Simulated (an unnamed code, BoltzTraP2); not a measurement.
## Carriers in KLuSe2 (invented, CuAu-ordered zincblende type)

How do electrons and holes move in KLuSe2 (invented, CuAu-ordered zincblende type)? Find the band edges, their curvature and the transport coefficients against doping.

Main program and level: unnamed code; DFT PBEsol, scalar-relativistic, plane waves, PAW.

Most raw output is cut from this account.

## (1) The structure

It takes space group P-4m2 (No. 115, tetragonal). Conventional cell: a = 5.062 Å, b = 5.062 Å, c = 7.159 Å, α = 90.00°, β = 90.00°, γ = 90.00°. Nearest to K lie 4 Se at 3.10 Å. Nearest to Lu lie 4 Se at 3.10 Å. Nearest to Se lie 2 K at 3.10 Å and 2 Lu at 3.10 Å. Farther neighbours and most contacts between anions are not listed.

## (2) A first look on a coarse mesh

A cheap first run: it tells metal from semiconductor and sets the mesh and the occupations of what follows.

Contents of input.yaml:

```yaml
crystal:
  lattice:
    - [5.06228, 0.0, 0.0]
    - [0.0, 5.06228, 0.0]
    - [0.0, 0.0, 7.15914]
  atoms:
    - { symbol: K, position: [0.0, 0.0, 0.0] }
    - { symbol: Lu, position: [0.5, 0.5, 0.5] }
    - { symbol: Se, position: [0.0, 0.5, 0.25] }
    - { symbol: Se, position: [0.5, 0.0, 0.75] }
kpoints:
  mp_grid: { grid: [4, 4, 4] }
hamiltonian:
  xc: pbesol
scf:
  occupations: { method: gaussian, width: 0.1 }
output:
  forces: true
  stress: true
  eigenvalues: true
```

The run is started by

```sh
$ dft run input.yaml --threads 2 --pin off --max-ram 5120MiB --backend cpu --events-out ev --progress --plain --runs-dir out
```

Elapsed: 3.2 s, on 2 threads of Intel Xeon 6975P-C (Granite Rapids), shared host; peak memory 0.5 GiB.

A gap read on the k-mesh alone can miss the band edges.

This step gave:

```
free energy                         : -26979.4851 eV
pressure                            : -5.636 GPa
energy per atom                     : -6744.8713 eV
volume per atom                     : 45.87 Å³
VBM k                               : -0.5, -0.5, 0
CBM k                               : 0, 0, 0
gap on the ground-state mesh        : 1.513 eV
direct gap on the ground-state mesh : 1.635 eV
```

Force by atom:

```csv
atom,x (eV/Å),y (eV/Å),z (eV/Å),size
K1,0.00,0.00,0.00,0.00
Lu2,0.00,0.00,0.00,0.00
Se3,0.00,0.00,2.07,2.07
Se4,0.00,0.00,-2.07,2.07
```

The cell starts stretched (-5.6 GPa), and the mesh shows a gap of 1.51 eV.

## (3) Rough relaxation

The start is far from rest, so a rough relaxation on the coarse mesh comes first.

Edit input.yaml of step 2 so:

```diff
@@ -20 +20,6 @@
   eigenvalues: true
+relax:
+  adjacent_minimum: "off"
+  f_tol: 0.05
+  max_steps: 80
+  cell: { stress_tol: 0.5 }
```

Wall time 34 s (2 threads); peak memory 0.54 GiB; 67 s of CPU time.

The steps of the relaxation:

```csv
step,energy less that of the first step (eV),largest force component (eV/Å),pressure (GPa),volume (Å³)
1,0.0000,2.0696,-5.64,183.46
2,-1.0352,1.3796,-4.87,172.73
3,-1.7872,0.3823,-2.42,158.03
4,-1.9062,0.6400,1.36,144.99
5,-1.9733,0.1255,0.00,147.45
6,-2.0104,0.0831,-0.18,146.31
7,-2.0313,0.1683,-0.12,144.23
8,-2.0355,0.0127,0.03,144.63
9*,-2.0340,0.0118,0.03,144.63
```

Relaxation steps marked * repeat the geometry before them on a plane-wave basis chosen anew for their cell, so energy and pressure can jump there.

The run keeps the 8 symmetry operations that it works with, so distortions that break them were not tested.

```csv
cell as run,before,after,change
a (Å),5.062,4.346,-14.1 %
b (Å),5.062,4.346,-14.1 %
c (Å),7.159,7.656,+6.9 %
volume (Å³/atom),45.87,36.16,-21.2 %
```

The atoms that moved most (Å, as changes of fractional coordinates times the final cell):

```csv
atom,dx,dy,dz,length
Se4,0.000,0.000,-0.387,0.387
Se3,0.000,0.000,0.387,0.387
```

The relaxed structure:

```xyz
4
Lattice="4.3465 0.0000 0.0000 0.0000 4.3465 0.0000 0.0000 0.0000 7.6557" Properties=species:S:1:pos:R:3 pbc="T T T"
K     0.0000    0.0000    0.0000
Lu    2.1732    2.1732    3.8279
Se    0.0000    2.1732    2.3008
Se    2.1732    0.0000    5.3550
```

This step gave:

- free energy: -26981.5191 eV
- pressure: 0.03016 GPa
- energy per atom: -6745.3798 eV
- volume per atom: 36.16 Å³
- VBM k: 0, 0, 0
- gap on the ground-state mesh: 2.456 eV
- direct gap on the ground-state mesh: 2.456 eV

The relaxation ends with a largest force component of 0.012 eV/Å and a pressure of 0.03 GPa.

## (4) Relaxation

Band edges move by tens of meV for each per cent of volume, so cell and ions are relaxed before anything is read from the bands.

Contents of input.yaml:

```yaml
crystal:
  lattice:
    - [4.3464520055, 0.0, 0.0]
    - [0.0, 4.3464520055, 0.0]
    - [0.0, 0.0, 7.6557219579]
  atoms:
    - { symbol: K, position: [0.0, 0.0, 0.0] }
    - { symbol: Lu, position: [0.5, 0.5, 0.5] }
    - { symbol: Se, position: [0.0, 0.5, 0.3005282502] }
    - { symbol: Se, position: [0.5, 0.0, 0.6994717498] }
kpoints:
  mp_grid: { grid: [6, 6, 4] }
hamiltonian:
  xc: pbesol
scf:
  occupations: { method: gaussian, width: 0.02 }
output:
  forces: true
  stress: true
  eigenvalues: true
relax:
  adjacent_minimum: "off"
  f_tol: 0.005
  max_steps: 80
  cell: { stress_tol: 0.05 }
```

The job ended after 15 s (2 threads; peak memory 0.55 GiB; 30 s of CPU time).

Step by step:

```csv
step,energy less that of the first step (eV),largest force component (eV/Å),pressure (GPa),volume (Å³)
1,0.0000,0.0120,0.02,144.63
2,-0.0001,0.0018,0.02,144.71
3*,-0.0001,0.0018,0.02,144.71
```

Relaxation steps marked * repeat the geometry before them on a plane-wave basis chosen anew for their cell, so energy and pressure can jump there.

Forces are held to the 8 operations that the run works with; a distortion that breaks them can't arise in this run.

```csv
"conventional cell, symmetrised",before,after,change
a (Å),4.346,4.345,-0.0 %
b (Å),4.346,4.345,-0.0 %
c (Å),7.656,7.664,+0.1 %
volume (Å³/atom),36.16,36.18,+0.1 %
```

Final coordinates:

```xyz
4
Lattice="4.3455 0.0000 0.0000 0.0000 4.3455 0.0000 0.0000 0.0000 7.6636" Properties=species:S:1:pos:R:3 pbc="T T T"
K     0.0000    0.0000    0.0000
Lu    2.1727    2.1727    3.8318
Se    0.0000    2.1727    2.3053
Se    2.1727    0.0000    5.3583
```

This step gave:

- free energy: -26981.5225 eV
- pressure: 0.02370 GPa
- energy per atom: -6745.3806 eV
- volume per atom: 36.18 Å³
- gap on the ground-state mesh: 2.453 eV
- direct gap on the ground-state mesh: 2.453 eV

## (5) Tighter thresholds

The runs that follow take small differences, which need a base closer to rest than an ordinary relaxation gives.

input.yaml, the sections that differ from step 4:

```yaml
crystal:
  lattice:
    - [4.3454923398, 0.0, 0.0]
    - [0.0, 4.3454923398, 0.0]
    - [0.0, 0.0, 7.663614254]
  atoms:
    - { symbol: K, position: [0.0, 0.0, 0.0] }
    - { symbol: Lu, position: [0.5, 0.5, 0.5] }
    - { symbol: Se, position: [0.0, 0.5, 0.3008164404] }
    - { symbol: Se, position: [0.5, 0.0, 0.6991835596] }
scf:
  occupations: { method: fixed }
relax:
  adjacent_minimum: "off"
  f_tol: 0.001
  max_steps: 60
  cell: { stress_tol: 0.01 }
# kpoints, hamiltonian, output: as in step 4
```

Elapsed: 22 s, on 2 threads; peak memory 0.55 GiB; 44 s of CPU time.

Step by step:

```csv
step,energy less that of the first step (eV),largest force component (eV/Å),pressure (GPa),volume (Å³)
1,0.0000,0.0018,0.02,144.71
2,0.0000,0.0050,-0.01,144.80
3,0.0000,0.0014,-0.01,144.84
4,0.0000,0.0001,0.00,144.80
5*,0.0000,0.0001,0.00,144.80
```

Relaxation steps marked * repeat the geometry before them on a plane-wave basis chosen anew for their cell, so energy and pressure can jump there.

The run keeps the 8 symmetry operations that it works with, so distortions that break them were not tested.

```csv
"conventional cell, symmetrised",before,after,change
a (Å),4.345,4.344,-0.0 %
b (Å),4.345,4.344,-0.0 %
c (Å),7.664,7.674,+0.1 %
volume (Å³/atom),36.18,36.20,+0.1 %
```

Final coordinates:

```xyz
4
Lattice="4.3440 0.0000 0.0000 0.0000 4.3440 0.0000 0.0000 0.0000 7.6736" Properties=species:S:1:pos:R:3 pbc="T T T"
K     0.0000    0.0000    0.0000
Lu    2.1720    2.1720    3.8368
Se    0.0000    2.1720    2.3084
Se    2.1720    0.0000    5.3652
```

Numbers from this step:

```
pressure                            : -0.001445 GPa
volume per atom                     : 36.20 Å³
gap on the ground-state mesh        : 2.449 eV
direct gap on the ground-state mesh : 2.449 eV
```

The cell grew by 0.1 % in volume.

## (6) Bands over the whole zone

Transport needs the bands over the whole zone. They are solved at fixed density on 14×14×8 points, with empty bands.

Contents of input.yaml:

```yaml
crystal:
  lattice:
    - [4.3440003347, 0.0, 0.0]
    - [0.0, 4.3440003347, 0.0]
    - [0.0, 0.0, 7.6735894782]
  atoms:
    - { symbol: K, position: [0.0, 0.0, 0.0] }
    - { symbol: Lu, position: [0.5, 0.5, 0.5] }
    - { symbol: Se, position: [0.0, 0.5, 0.300826761] }
    - { symbol: Se, position: [0.5, 0.0, 0.699173239] }
kpoints:
  mp_grid: { grid: [6, 6, 4] }
  band_path:
    path:
      - [[0.0, 0.0, 0.0], [0.0, 0.5, 0.0], [0.5, 0.5, 0.0], [0.0, 0.0, 0.0], [0.0, 0.0, 0.5], [0.0, 0.5, 0.5], [0.5, 0.5, 0.5], [0.0, 0.0, 0.5]]
      - [[0.0, 0.5, 0.0], [0.0, 0.5, 0.5]]
      - [[0.5, 0.5, 0.0], [0.5, 0.5, 0.5]]
    npoints: 8
hamiltonian:
  xc: pbesol
scf:
  occupations: { method: gaussian, width: 0.01 }
  n_extra_bands: 10
output:
  eigenvalues: true
  boltztrap: { nscf_kmesh: [14, 14, 8] }
checkpoint:
  read: start.run
  write: ck
  compress: false
  write_wavefunctions: false
  write_every: 100000
```

The job ended after 25 s (2 threads; peak memory 0.82 GiB).

Electronic bands along the path, in eV, zero at the Fermi level of the run; v1 is the highest filled band, c1 the lowest empty one:

```csv
point,v4,v3,v2,v1,c1,c2,c3,c4
Γ,-2.42,-2.42,-1.23,-1.23,1.23,2.29,2.37,3.21
halfway,-2.38,-2.35,-1.91,-1.27,2.18,2.56,2.70,3.15
X,-2.61,-2.28,-2.05,-1.31,2.72,3.08,3.23,3.35
halfway,-2.46,-2.27,-1.97,-1.53,2.06,2.10,2.88,3.46
M,-2.43,-1.90,-1.90,-1.53,1.55,1.55,2.76,3.16
halfway,-2.49,-2.29,-2.17,-1.49,2.21,2.23,2.88,3.46
Γ,-2.42,-2.42,-1.23,-1.23,1.23,2.29,2.37,3.21
halfway,-2.42,-2.42,-1.24,-1.24,1.47,2.35,2.54,3.21
Z,-2.41,-2.41,-1.25,-1.25,1.74,2.34,3.02,3.22
halfway,-2.61,-2.35,-1.77,-1.28,2.33,2.91,2.92,3.19
R,-2.57,-2.28,-1.80,-1.32,2.79,3.12,3.30,3.34
halfway,-2.52,-2.26,-1.93,-1.67,2.08,2.20,2.92,3.67
A,-2.56,-1.90,-1.90,-1.84,1.55,1.55,2.96,3.17
halfway,-2.59,-2.33,-2.04,-1.58,2.31,2.40,3.11,3.49
Z,-2.41,-2.41,-1.25,-1.25,1.74,2.34,3.02,3.22
jump to X,-2.61,-2.28,-2.05,-1.31,2.72,3.08,3.23,3.35
halfway,-2.59,-2.28,-1.91,-1.32,2.75,3.09,3.28,3.33
R,-2.57,-2.28,-1.80,-1.32,2.79,3.12,3.30,3.34
jump to M,-2.43,-1.90,-1.90,-1.53,1.55,1.55,2.76,3.16
halfway,-2.49,-1.90,-1.90,-1.68,1.55,1.55,2.83,3.37
A,-2.56,-1.90,-1.90,-1.84,1.55,1.55,2.96,3.17
```

On this path the gap is direct, 2.45 eV, with the valence top at Γ and the conduction bottom at Γ.

## (7) Effective masses

The curvature is taken from levels at small steps around each extremum, in 13 directions and at two step lengths.

input.yaml, the sections that differ from step 6:

```yaml
kpoints:
  mp_grid: { grid: [6, 6, 4] }
output:
  eigenvalues: true
  eigenstates:
    kpoints:
      - [0.0, 0.0, 0.0]
      - [0.005530953, 0.0, 0.0]
      - [0.0, 0.005530953, 0.0]
      - [0.0, 0.0, 0.009770318]
      - [0.003910974, 0.003910974, 0.0]
      - [0.003910974, -0.003910974, 0.0]
      - [0.003910974, 0.0, 0.006908658]
      - [0.003910974, 0.0, -0.006908658]
      [... 204 more points cut here ...]
# crystal, hamiltonian, scf, checkpoint: as in step 6
```

Run time: 24 s. Hardware: 2 threads; peak memory 0.9 GiB.

This step gave:

```
gap                             : 2.449 eV
least direct gap at the extrema : 2.449 eV
```

Principal masses from central differences at 0.008 and 0.03 1/Å; none where several bands meet, where no mass tensor could be fitted or where the gap at the point is too small for a parabola. Band extrema:

```csv
band,point,k1,k2,k3,valleys in the zone,degeneracy,E - E_VBM (eV),direct gap there (eV),m1 (m_e),m2 (m_e),m3 (m_e),DOS mass of one valley (m_e),conductivity mass (m_e),non-parabolicity (1/eV)
conduction,Γ,0,0,0,1,1,2.449,2.449,0.333,0.333,0.543,0.392,0.382,-
conduction,M,-0.5,-0.5,0,1,2,2.772,3.078,-,-,-,-,-,-
valence,Γ,0,0,0,1,2,0,2.449,-,-,-,-,-,-
valence,M,-0.5,-0.5,0,1,1,-0.3057,3.078,0.903,7.26,7.26,3.63,2.17,-
```

Cartesian directions of the cell. Directional masses, by row:

```csv
band,point,branch from the edge,offset from the edge (eV),m along 100 (m_e),m along 010 (m_e),m along 001 (m_e),m along 110 (m_e),m along 101 (m_e),m along 011 (m_e),m along 111 (m_e)
conduction,Γ,1,0,0.333,0.333,0.543,0.333,0.413,0.413,0.382
conduction,M,1,0,1.39,1.39,34.8,1.27,2.68,2.68,1.87
conduction,M,2,0,0.853,0.853,34.8,0.909,1.66,1.66,1.34
valence,Γ,1,0,9.99,9.99,10.8,2.12,10.4,10.4,2.9
valence,Γ,2,0,0.453,0.453,10.8,0.545,0.874,0.874,0.801
valence,M,1,0,7.23,7.23,0.903,7.26,1.61,1.61,2.17
```

The band alignment (eV, zero at the valence-band maximum):

```csv
,energy (eV)
conduction Γ,2.45
conduction M,2.77
conduction M,2.77
valence Γ,0.00
valence Γ,0.00
valence M,-0.31
```

The refined gap is 2.449 eV, within a few meV of the value on the ground-state mesh. Spin–orbit coupling is left out, and with these heavy atoms it can move the edges and change the masses.

(Part 1 of 2 ends here.)

[Launcher and loader lines and one remark on files are left out of these logs.]

[Logs are printed without paths, hosts, clocks, repeated set-up lines and the standing remarks that a program may print on its own settings, such as how far it seeks lower states.]

[Hosts, paths, dates, database ids (printed as entryN), source tags and the programs' standing remarks are cut or masked in the printed files.]
